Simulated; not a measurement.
# Li2O (111) on ZrC(111): work function and capacitance, part 4 of 4

Wanted: Δφ, ε and EOT of Li2O (111) on ZrC(111).

Plane-wave DFT, PBEsol, built-in PAW (the session's first sound run).

So far, work function, upper face (eV): step 2 (the bare metal) 4.50; step 3 (10 atoms, units 1) 2.94; step 6 (13 atoms, units 2) 2.06.

## Step 9: Film on the metal, relaxed, 16 atoms, units 3

System of this step: 3 units of Li2O (111) on ZrC(111). The cell holds 16 atoms: 4 Zr, 3 C, 6 Li and 3 O. Its edges and angles: a = 3.267 Å, b = 3.267 Å, c = 35.467 Å, α = 90.0°, β = 90.0°, γ = 120.0°. Regions: metal, 7 atoms (4 Zr and 3 C); film, 9 atoms (6 Li and 3 O). Vacuum lies along c.

The next thickness, treated alike, to see whether the work function has settled and what the added layers screen.

Contents of input.yaml:

```yaml
crystal:
  lattice:
    - [3.26683333, 0.0, 0.0]
    - [-1.63341666, 2.82916065, 0.0]
    - [0.0, 0.0, 35.4668112194]
  atoms:
    - { symbol: Zr, position: [0.66666667, 0.33333333, 0.2537583642] }
    - { symbol: C, position: [0.0, 0.0, 0.2925421141] }
    - { symbol: Zr, position: [0.33333333, 0.66666667, 0.331325864] }
    - { symbol: C, position: [0.66666667, 0.33333333, 0.3701096139] }
    - { symbol: Zr, position: [0.0, 0.0, 0.4088933637] }
    - { symbol: C, position: [0.33333333, 0.66666667, 0.4476771136] }
    - { symbol: Zr, position: [0.66666667, 0.33333333, 0.4864608635] }
    - { symbol: Li, position: [3.3e-09, 0.9999999967, 0.5582237289] }
    - { symbol: O, position: [0.6666666633, 0.3333333367, 0.5770255196] }
    - { symbol: Li, position: [0.3333333333, 0.6666666667, 0.5958273103] }
    - { symbol: Li, position: [0.6666666633, 0.3333333367, 0.6334308916] }
    - { symbol: O, position: [0.3333333333, 0.6666666667, 0.6522326823] }
    - { symbol: Li, position: [3.3e-09, 0.9999999967, 0.671034473] }
    - { symbol: Li, position: [0.3333333333, 0.6666666667, 0.7086380544] }
    - { symbol: O, position: [3.3e-09, 0.9999999967, 0.7274398451] }
    - { symbol: Li, position: [0.6666666633, 0.3333333367, 0.7462416358] }
kpoints:
  mp_grid: { grid: [12, 12, 1] }
hamiltonian:
  xc: pbesol
scf:
  occupations: { method: fermi_dirac, width: 0.1 }
  convergence: { dr2_threshold: 1.0e-09 }
efield:
  axis: 3
  dipole_correction: true
  ramp_position: 0.97
  ramp_width: 0.06
relax:
  f_tol: 0.01
  max_steps: 90
  constraints: [{ sites: [0, 1, 2] }]
output:
  write_potential: true
  write_density: true
  volumetric_format: npy
```

Command:

```console
dft run input.yaml --threads 4 --pin off --max-ram 6144MiB --backend cpu --events-out ev --progress --plain --runs-dir out
```

Numbers of over 12 decimals in the logs are rounded to 6 here.

The program printed:

```text
[...]
Crystal: 16 atoms, lattice volume = 327.798 Å³
Basis set: ecut = 420 eV, 6527 PW (Γ), exchange–correlation on 48×48×480 points (8 copies of the dense FFT grid, shifted against one another)
Bands: 64, of which v1, the nominal top of the filled ones, is band 48 counted from 1 (47 counted from 0)
Symmetry: 6 space group operations
[...]
- { symbol: Li, position: [0.333333, 0.666667, 0.571236] }
    - { symbol: Li, position: [0.666667, 0.333333, 0.609068] }
    - { symbol: O, position: [0.333333, 0.666667, 0.626493] }
    - { symbol: Li, position: [0.0, 1.0, 0.645891] }
    - { symbol: Li, position: [0.333333, 0.666667, 0.683113] }
    - { symbol: O, position: [0.0, 1.0, 0.701081] }
    - { symbol: Li, position: [0.666667, 0.333333, 0.719683] }
[key lines of the parts left out:]
SCF converged after 11 iterations
Free energy (F): -20167.653651 eV
Fermi energy:    4.660395 eV
Dipole field:    D = 0.075131 V/Å  (p = 0.136101 e·Å, saw-weighted, corrected)
Work function:   Φ+ = 1.7219 eV   Φ− = 4.3868 eV
```

Run time: 3.6 min. Hardware: 4 threads of Arm Neoverse V1, shared host; peak memory 0.99 GiB; 14 min of CPU time.

Step by step:

```
step  energy less that of the first step (eV)  largest force component (eV/Å)
   1                                   0.0000                          1.4994
   2                                  -0.1859                          0.9734
   3                                  -0.2353                          0.4682
   4                                  -0.2848                          0.2891
   5                                  -0.3315                          0.2106
   6                                  -0.3671                          0.1361
   7                                  -0.3798                          0.1236
   8                                  -0.3810                          0.0969
   9                                  -0.3819                          0.0462
  10                                  -0.3821                          0.0164
  11                                  -0.3822                          0.0071
```

The run keeps the 6 symmetry operations that it works with, so distortions that break them were not tested.

The atoms that moved most (Å):

```
atom     dx     dy      dz  length
Li16  0.000  0.000  -0.942   0.942
 O15  0.000  0.000  -0.935   0.935
 O12  0.000  0.000  -0.913   0.913
Li14  0.000  0.000  -0.905   0.905
Li13  0.000  0.000  -0.892   0.892
Li10  0.000  0.000  -0.872   0.872
  O9  0.000  0.000  -0.867   0.867
Li11  0.000  0.000  -0.864   0.864
```

Final coordinates:

```cif
data_structure
_symmetry_space_group_name_H-M 'P 1'
_symmetry_Int_Tables_number 1
_cell_length_a 3.2668
_cell_length_b 3.2668
_cell_length_c 35.4668
_cell_angle_alpha 90.000
_cell_angle_beta 90.000
_cell_angle_gamma 120.000
_cell_volume 327.80
loop_
_atom_site_label
_atom_site_type_symbol
_atom_site_fract_x
_atom_site_fract_y
_atom_site_fract_z
_atom_site_occupancy
Zr1 Zr 0.66667 0.33333 0.25376 1
C2 C 0.00000 0.00000 0.29254 1
Zr3 Zr 0.33333 0.66667 0.33133 1
C4 C 0.66667 0.33333 0.36958 1
Zr5 Zr 0.00000 0.00000 0.40562 1
C6 C 0.33333 0.66667 0.44775 1
Zr7 Zr 0.66667 0.33333 0.48029 1
Li8 Li 0.00000 0.00000 0.53935 1
O9 O 0.66667 0.33333 0.55258 1
Li10 Li 0.33333 0.66667 0.57124 1
Li11 Li 0.66667 0.33333 0.60907 1
O12 O 0.33333 0.66667 0.62649 1
Li13 Li 0.00000 0.00000 0.64589 1
Li14 Li 0.33333 0.66667 0.68311 1
O15 O 0.00000 0.00000 0.70108 1
Li16 Li 0.66667 0.33333 0.71968 1
```

Running mean over 2.751 and then 2.667 Å of the planar mean; the ramp of the sawtooth is left out. Electron's electrostatic potential energy less the Fermi level against z:

```
z (Å)  electron's electrostatic potential energy less the Fermi level (eV)
    4                                                                 4.37
    5                                                                 4.26
    6                                                                 3.50
    7                                                                0.506
    8                                                                -4.02
    9                                                                -8.01
   10                                                                -9.53
   11                                                                -9.78
   12                                                                -9.97
   13                                                                -10.1
   14                                                                -10.1
   15                                                                -10.1
   16                                                                -10.0
   17                                                                -9.18
   18                                                                -7.43
   19                                                                -5.94
   20                                                                -5.26
   21                                                                -5.19
   22                                                                -5.04
   23                                                                -4.90
   24                                                                -4.74
   25                                                                -3.98
   26                                                                -2.20
   27                                                               -0.170
   28                                                                 1.14
   29                                                                 1.54
   30                                                                 1.66
   31                                                                 1.70
   32                                                                 1.72
```

The relaxation took 11 steps and lowered the energy by 0.38 eV; the largest force on the free atoms ends at 0.0071 eV/Å.

By hand: a sheet of dipoles makes a step −p/(ε₀A) in the electron's potential. With e/ε₀ = 180.95 V·Å, p = 0.1361 e·Å and A = 9.24 Å², that is −180.95 × (0.1361) / 9.24 = -2.665 eV, and the two vacuum levels of the run differ by -2.665 eV.

The work function is now 1.72 eV, -2.77 eV from the bare metal.

## Step 10: Single point, 16 atoms, units 3, field 0.1 V/Å

Contents of input.yaml:

```yaml
crystal:
  lattice:
    - [3.2668333279, -2.9e-09, 0.0]
    - [-1.6334166614, 2.8291606533, 0.0]
    - [0.0, 0.0, 35.4668112194]
  atoms:
    - { symbol: Zr, position: [0.6666666667, 0.3333333333, 0.2537583642] }
    - { symbol: C, position: [0.0, 0.0, 0.2925421141] }
    - { symbol: Zr, position: [0.3333333333, 0.6666666667, 0.331325864] }
    - { symbol: C, position: [0.6666666667, 0.3333333333, 0.3695798823] }
    - { symbol: Zr, position: [0.0, 0.0, 0.4056229306] }
    - { symbol: C, position: [0.3333333333, 0.6666666667, 0.4477467495] }
    - { symbol: Zr, position: [0.6666666667, 0.3333333333, 0.4802935571] }
    - { symbol: Li, position: [0.0, 1.0, 0.5393514165] }
    - { symbol: O, position: [0.6666666667, 0.3333333333, 0.5525768677] }
    - { symbol: Li, position: [0.3333333333, 0.6666666667, 0.5712358039] }
    - { symbol: Li, position: [0.6666666667, 0.3333333333, 0.6090679138] }
    - { symbol: O, position: [0.3333333333, 0.6666666667, 0.6264934826] }
    - { symbol: Li, position: [0.0, 1.0, 0.6458905095] }
    - { symbol: Li, position: [0.3333333333, 0.6666666667, 0.683113439] }
    - { symbol: O, position: [0.0, 1.0, 0.7010808314] }
    - { symbol: Li, position: [0.6666666667, 0.3333333333, 0.7196830721] }
kpoints:
  mp_grid: { grid: [12, 12, 1] }
hamiltonian:
  xc: pbesol
scf:
  occupations: { method: fermi_dirac, width: 0.1 }
  convergence: { dr2_threshold: 1.0e-10 }
efield:
  axis: 3
  dipole_correction: true
  ramp_position: 0.97
  ramp_width: 0.06
  amplitude: 0.1
output:
  write_potential: true
  write_density: true
  volumetric_format: npy
```

The program printed:

```text
[...]
Crystal: 16 atoms, lattice volume = 327.798 Å³
Basis set: ecut = 420 eV, 6527 PW (Γ)
Bands: 64, of which v1, the nominal top of the filled ones, is band 48 counted from 1 (47 counted from 0)
Symmetry: 6 space group operations
[...]
k-points: 19 of 144 (time reversal used)
[...]
k-point 0: bands = [... 44 lower, 3.6808, 3.6808, 4.1419, 4.6931, 4.9680, 5.6635, 5.6635, 5.7969, ... 12 higher]
  k-point 1: bands = [... 44 lower, 3.2489, 3.6219, 4.1745, 4.8128, 4.9885, 5.2811, 5.7200, 5.8065, ... 12 higher]
  k-point 2: bands = [... 44 lower, 2.7384, 3.4799, 4.0907, 4.5561, 4.9106, 5.1638, 5.4732, 6.0834, ... 12 higher]
  k-point 18: bands = [... 44 lower, 2.1079, 2.2911, 4.3483, 4.6707, 4.9501, 5.0909, 7.1867, 7.5095, ... 12 higher]
[key lines of the parts left out:]
SCF converged after 27 iterations
Free energy (F): -20167.673362 eV
Fermi energy:    4.688853 eV
Dipole field:    D = 0.140288 V/Å  (p = 0.254136 e·Å, saw-weighted, corrected)
```

Elapsed: 48 s, on 4 threads; peak memory 1 GiB.

The dipole is 0.254 e·Å.

## Step 11: Atoms held, 16 atoms, units 3, field -0.1 V/Å

input.yaml, as its differences from that of step 10:

```diff
@@ -34,3 +34,3 @@
   ramp_width: 0.06
-  amplitude: 0.1
+  amplitude: -0.1
 output:
```

The program printed:

```text
[...]
Crystal: 16 atoms, lattice volume = 327.798 Å³
Basis set: ecut = 420 eV, 6527 PW (Γ)
Bands: 64, of which v1, the nominal top of the filled ones, is band 48 counted from 1 (47 counted from 0)
Symmetry: 6 space group operations
[...]
k-points: 19 of 144 (time reversal used)
[...]
k-point 0: bands = [... 44 lower, 3.6191, 3.6191, 4.1148, 4.5742, 4.9130, 5.6019, 5.6019, 5.7368, ... 12 higher]
  k-point 1: bands = [... 44 lower, 3.1883, 3.5602, 4.1417, 4.6953, 4.9349, 5.2202, 5.6623, 5.7448, ... 12 higher]
  k-point 2: bands = [... 44 lower, 2.6769, 3.4184, 4.0446, 4.5006, 4.8517, 5.0516, 5.4184, 6.0307, ... 12 higher]
  k-point 18: bands = [... 44 lower, 2.0462, 2.2303, 4.2865, 4.6086, 4.8883, 5.0307, 7.1254, 7.4538, ... 12 higher]
[key lines of the parts left out:]
SCF converged after 27 iterations
Free energy (F): -20167.646198 eV
Fermi energy:    4.627657 eV
Dipole field:    D = 0.008961 V/Å  (p = 0.016234 e·Å, saw-weighted, corrected)
```

Wall time 48 s (4 threads); peak memory 1 GiB; 3.2 min of CPU time.

The dipole is 0.0162 e·Å.

## Step 12: Work function against thickness

This step: plane-wave DFT, PBEsol, built-in PAW; work function against the film's thickness.

The runs are now put side by side.

The work function, upper face by units of the film:

```
units of the film  work function, upper face (eV)
             0.00                            4.50
             1.00                            2.94
             2.00                            2.06
             3.00                            1.72
```

Table of dipole along the normal by units of the film:

```
units of the film  dipole along the normal (e·Å)
             0.00                       -0.00468
             1.00                         0.0738
             2.00                          0.119
             3.00                          0.136
```

## Step 13: A changed input: hamiltonian.hubbard

This step: plane-wave DFT, PBEsol, built-in PAW, but for the change named below.

System of this step: 1 unit of Li2O (111) on ZrC(111). The cell holds 10 atoms: 4 Zr, 3 C, 2 Li and 1 O. Its edges and angles: a = 3.267 Å, b = 3.267 Å, c = 30.132 Å, α = 90.0°, β = 90.0°, γ = 120.0°. Regions: metal, 7 atoms (4 Zr and 3 C); film, 3 atoms (2 Li and 1 O). Vacuum lies along c.

A run with a changed input: it repeats the earlier run at 0.1 V/Å, 1 unit with hamiltonian.hubbard to sites: [species: Zr, l: d, u_eff: 4.0], double_counting: amf.

Contents of input.yaml:

```yaml
crystal:
  lattice:
    - [3.2668333279, -2.9e-09, 0.0]
    - [-1.6334166614, 2.8291606533, 0.0]
    - [0.0, 0.0, 30.1320947321]
  atoms:
    - { symbol: Zr, position: [0.6666666667, 0.3333333333, 0.2986848435] }
    - { symbol: C, position: [0.0, 0.0, 0.3443350364] }
    - { symbol: Zr, position: [0.3333333333, 0.6666666667, 0.3899852292] }
    - { symbol: C, position: [0.6666666667, 0.3333333333, 0.4350269282] }
    - { symbol: Zr, position: [0.0, 0.0, 0.4774491281] }
    - { symbol: C, position: [0.3333333333, 0.6666666667, 0.5271182247] }
    - { symbol: Zr, position: [0.6666666667, 0.3333333333, 0.5653338873] }
    - { symbol: Li, position: [0.0, 1.0, 0.6338529586] }
    - { symbol: O, position: [0.6666666667, 0.3333333333, 0.6458226907] }
    - { symbol: Li, position: [0.3333333333, 0.6666666667, 0.6735654766] }
kpoints:
  mp_grid: { grid: [12, 12, 1] }
hamiltonian:
  xc: pbesol
  hubbard: { sites: [{ species: Zr, l: d, u_eff: 4.0 }], double_counting: amf }
scf:
  occupations: { method: fermi_dirac, width: 0.1 }
  convergence: { dr2_threshold: 1.0e-10 }
efield:
  axis: 3
  dipole_correction: true
  ramp_position: 0.97
  ramp_width: 0.06
  amplitude: 0.1
output:
  write_potential: true
  write_density: true
  volumetric_format: npy
```

The program printed:

```text
Zr: projections on atomic orbitals take those of the free atom [Ar 3d10] 4s2 4p6 4d2 5s2, of charge +0.00 (hamiltonian.pseudopotentials.projection_atoms); the dataset's partial waves leave at most 4.4e-6 of an orbital's norm unspanned inside its sphere
C: projections on atomic orbitals take those of the free atom [He] 2s2 2p2, of charge +0.00 (hamiltonian.pseudopotentials.projection_atoms); the dataset's partial waves leave at most 3.7e-9 of an orbital's norm unspanned inside its sphere
Li: projections on atomic orbitals take those of the free atom 1s2 2s1, of charge +0.00 (hamiltonian.pseudopotentials.projection_atoms); the dataset's partial waves leave at most 8.9e-11 of an orbital's norm unspanned inside its sphere
O: projections on atomic orbitals take those of the free atom [He] 2s2 2p4, of charge +0.00 (hamiltonian.pseudopotentials.projection_atoms); the dataset's partial waves leave at most 1.9e-8 of an orbital's norm unspanned inside its sphere
[...]
Crystal: 10 atoms, lattice volume = 278.493 Å³
Basis set: ecut = 420 eV, 5537 PW (Γ)
Bands: 46, of which v1, the nominal top of the filled ones, is band 36 counted from 1 (35 counted from 0)
Symmetry: 6 space group operations
[...]
k-points: 19 of 144 (time reversal used)
[...]
SCF iter   1: F=—  HF=-18240.732674 eV  |F-HF|=—  |Δ(HF+E_count)|=         —  Δρ=9.05e-2  dr2=1.39e2  ethr=3.10e-3  p=0.075 e·Å  D=4.88e-2 V/Å  ΔV_dip=-1.47 eV  dr2_dipole=3.19e1  V_vac-E_F(+/−)=9.53/8.24 eV  ⟨swp⟩=11.2  Hψ=4817  notcnv=0  defer=6
[...]
SCF iter  35: F=-18228.352894 eV  HF=-18228.352894 eV  |F-HF|=1.09e-10  |Δ(HF+E_count)|=  3.64e-11  Δρ=6.55e-8  dr2=2.85e-11  ethr=1.00e-12  p=0.153 e·Å  D=9.96e-2 V/Å  ΔV_dip=-3.00 eV  dr2_dipole=9.77e-12  V_vac-E_F(+/−)=3.47/3.71 eV  ⟨swp⟩=16.2  Hψ=3763  notcnv=0
SCF 1 converged in 35 iterations: F = -18228.352894 eV  dr2 = 2.85e-11
[...]
SCF converged after 35 iterations
Free energy (F): -18228.352894 eV
[...]
Internal energy: -18228.207755 eV  (E = F + TS)
E sigma→0 (E₀):  -18228.280324 eV
Entropy (-TS):   -0.145139 eV (-14.514 meV/atom)
Fermi energy:    4.115667 eV
Dipole field:    D = 0.099614 V/Å  (p = 0.153311 e·Å, saw-weighted, corrected)
Work function:   not extracted (applied field tilts the vacuum); planar V_es + V_field profile in the machine report
[...]
DFT+U double counting: amf (around mean field; hamiltonian.hubbard.double_counting)
--- Band table (eV; the first three rows and the last of 19) ---
  k-point 0: bands = [... 32 lower, 2.9041, 2.9041, 3.6105, 3.7261, 4.6520, 5.1796, 5.1796, 5.7938, ... 6 higher]
  k-point 1: bands = [... 32 lower, 2.5193, 2.8641, 3.6447, 3.8294, 4.6676, 4.7534, 5.3246, 5.3994, ... 6 higher]
  k-point 2: bands = [... 32 lower, 2.1353, 2.7631, 3.5205, 4.0714, 4.1655, 4.5161, 5.0981, 5.7168, ... 6 higher]
  k-point 18: bands = [... 32 lower, 1.5017, 1.6122, 3.3831, 3.7085, 4.6651, 4.9698, 6.6618, 7.2264, ... 6 higher]
Occupation matrices written to <dir>
```

Run time: 32 s. Hardware: 4 threads; peak memory 0.84 GiB; 2.1 min of CPU time.

Numbers from this step:

| Item | Value |
| --- | --- |
| energy at zero smearing | -18228.2803 eV |
| dipole along the normal | 0.1533 e·Å |

```
                     quantity  this run  earlier run  difference
dipole along the normal (e·Å)    0.1533       0.1584     -0.0051
```

It moves by -0.00512 e·Å.

## Step 14: Results

```
work function of the strained metal : 4.50 eV
work function with 1 unit           : 2.94 eV
work function with 2 units          : 2.06 eV
work function with 3 units          : 1.72 eV
```

In words: The thickest film changes the work function by -2.77 eV, to 1.72 eV; no ε of the film was obtained. The change has not levelled off over these thicknesses. A fall is what compression of the metal's electron tail, or electrons passing from film to metal, would give. In some field runs the program warns of electrons in the vacuum, so the response of those films is left out. Film thickness counts from the metal's top layer to the film's top atom, and the fit includes the thinnest film, which has no interior. There is no dispersion term, so a weakly bound film may sit too far out, which weakens the change of the work function. The metal is strained by -1.7 % against its tabulated lattice to fit the film, and one registry was run. In 1 run of the series (-0.1 V/Å) the program warns that electrons reach the sawtooth's ramp, which makes dipole and work function less sure.

[Logs are printed without paths, hosts, clocks, repeated set-up lines and the standing remarks that a program may print on its own settings, such as how far it seeks lower states.]

[Hosts, paths, dates, database ids (printed as entryN), source tags and the programs' standing remarks are cut or masked in the printed files.]

[Maps of the electrostatic potential energy from the program leave out the sawtooth potential of an applied field or a dipole correction, so their vacuum need not be flat; planar profiles and work functions include it.]
